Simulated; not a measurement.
Records of electronic-structure calculations.

```
SbMo (built on the sites of a database entry of MoP): from the cell to its phono
1.0
     3.52378    0.00000    0.00000
    -1.76189    3.05168    0.00000
     0.00000    0.00000    3.58101
Mo Sb
1 1
Direct
  0.00000 0.00000 0.00000
  0.33333 0.66667 0.50000
# method: DFT PBEsol, scalar-relativistic, plane waves, norm-conserving pseudopotentials
# program: unnamed code
# settings of one run: cutoff 1088.46 eV, 12×12×12 k-mesh, 1×1×2 q-mesh, Methfessel-Paxton occupations, smearing width 0.15 eV
# cost: 5 runs, 15 min in all on 4 threads of AMD EPYC 7R43, shared host (the runs of this entry)
# notes: The structure was built from a prototype and need not be the compound’s stable phase. The program’s warnings: eigensolver not converged. The q mesh is too sparse to interpolate, so only the solved wavevectors are given. With no gap, or one that is small against the smearing, the frequencies hang on the k mesh and the smearing, most of all near Kohn anomalies. The phonon runs are without spin polarisation, although the cell has an odd electron count. Spin-orbit coupling is left out, which can matter for the heavy elements here. A phonon run warned that its eigensolver left some bands unconverged in a pass. [rest of the remark cut]
# space group after relaxation (within 0.01 Å): P-6m2
# volume per atom: 19.3 Å³
# electronic character: no gap on this mesh
# highest optical mode at the zone centre (no LO-TO term): 256 cm⁻¹
# lowest optical zone-centre mode: 237 cm⁻¹
# lowest mode on the q mesh (acoustic modes at Γ apart): 141 cm⁻¹
# imaginary modes on the 1×1×2 q mesh: none
```

[Logs are printed without paths, hosts, clocks, repeated set-up lines and the standing remarks that a program may print on its own settings, such as how far it seeks lower states.]

[Hosts, paths, dates, database ids (printed as entryN), source tags and the programs' standing remarks are cut or masked in the printed files.]
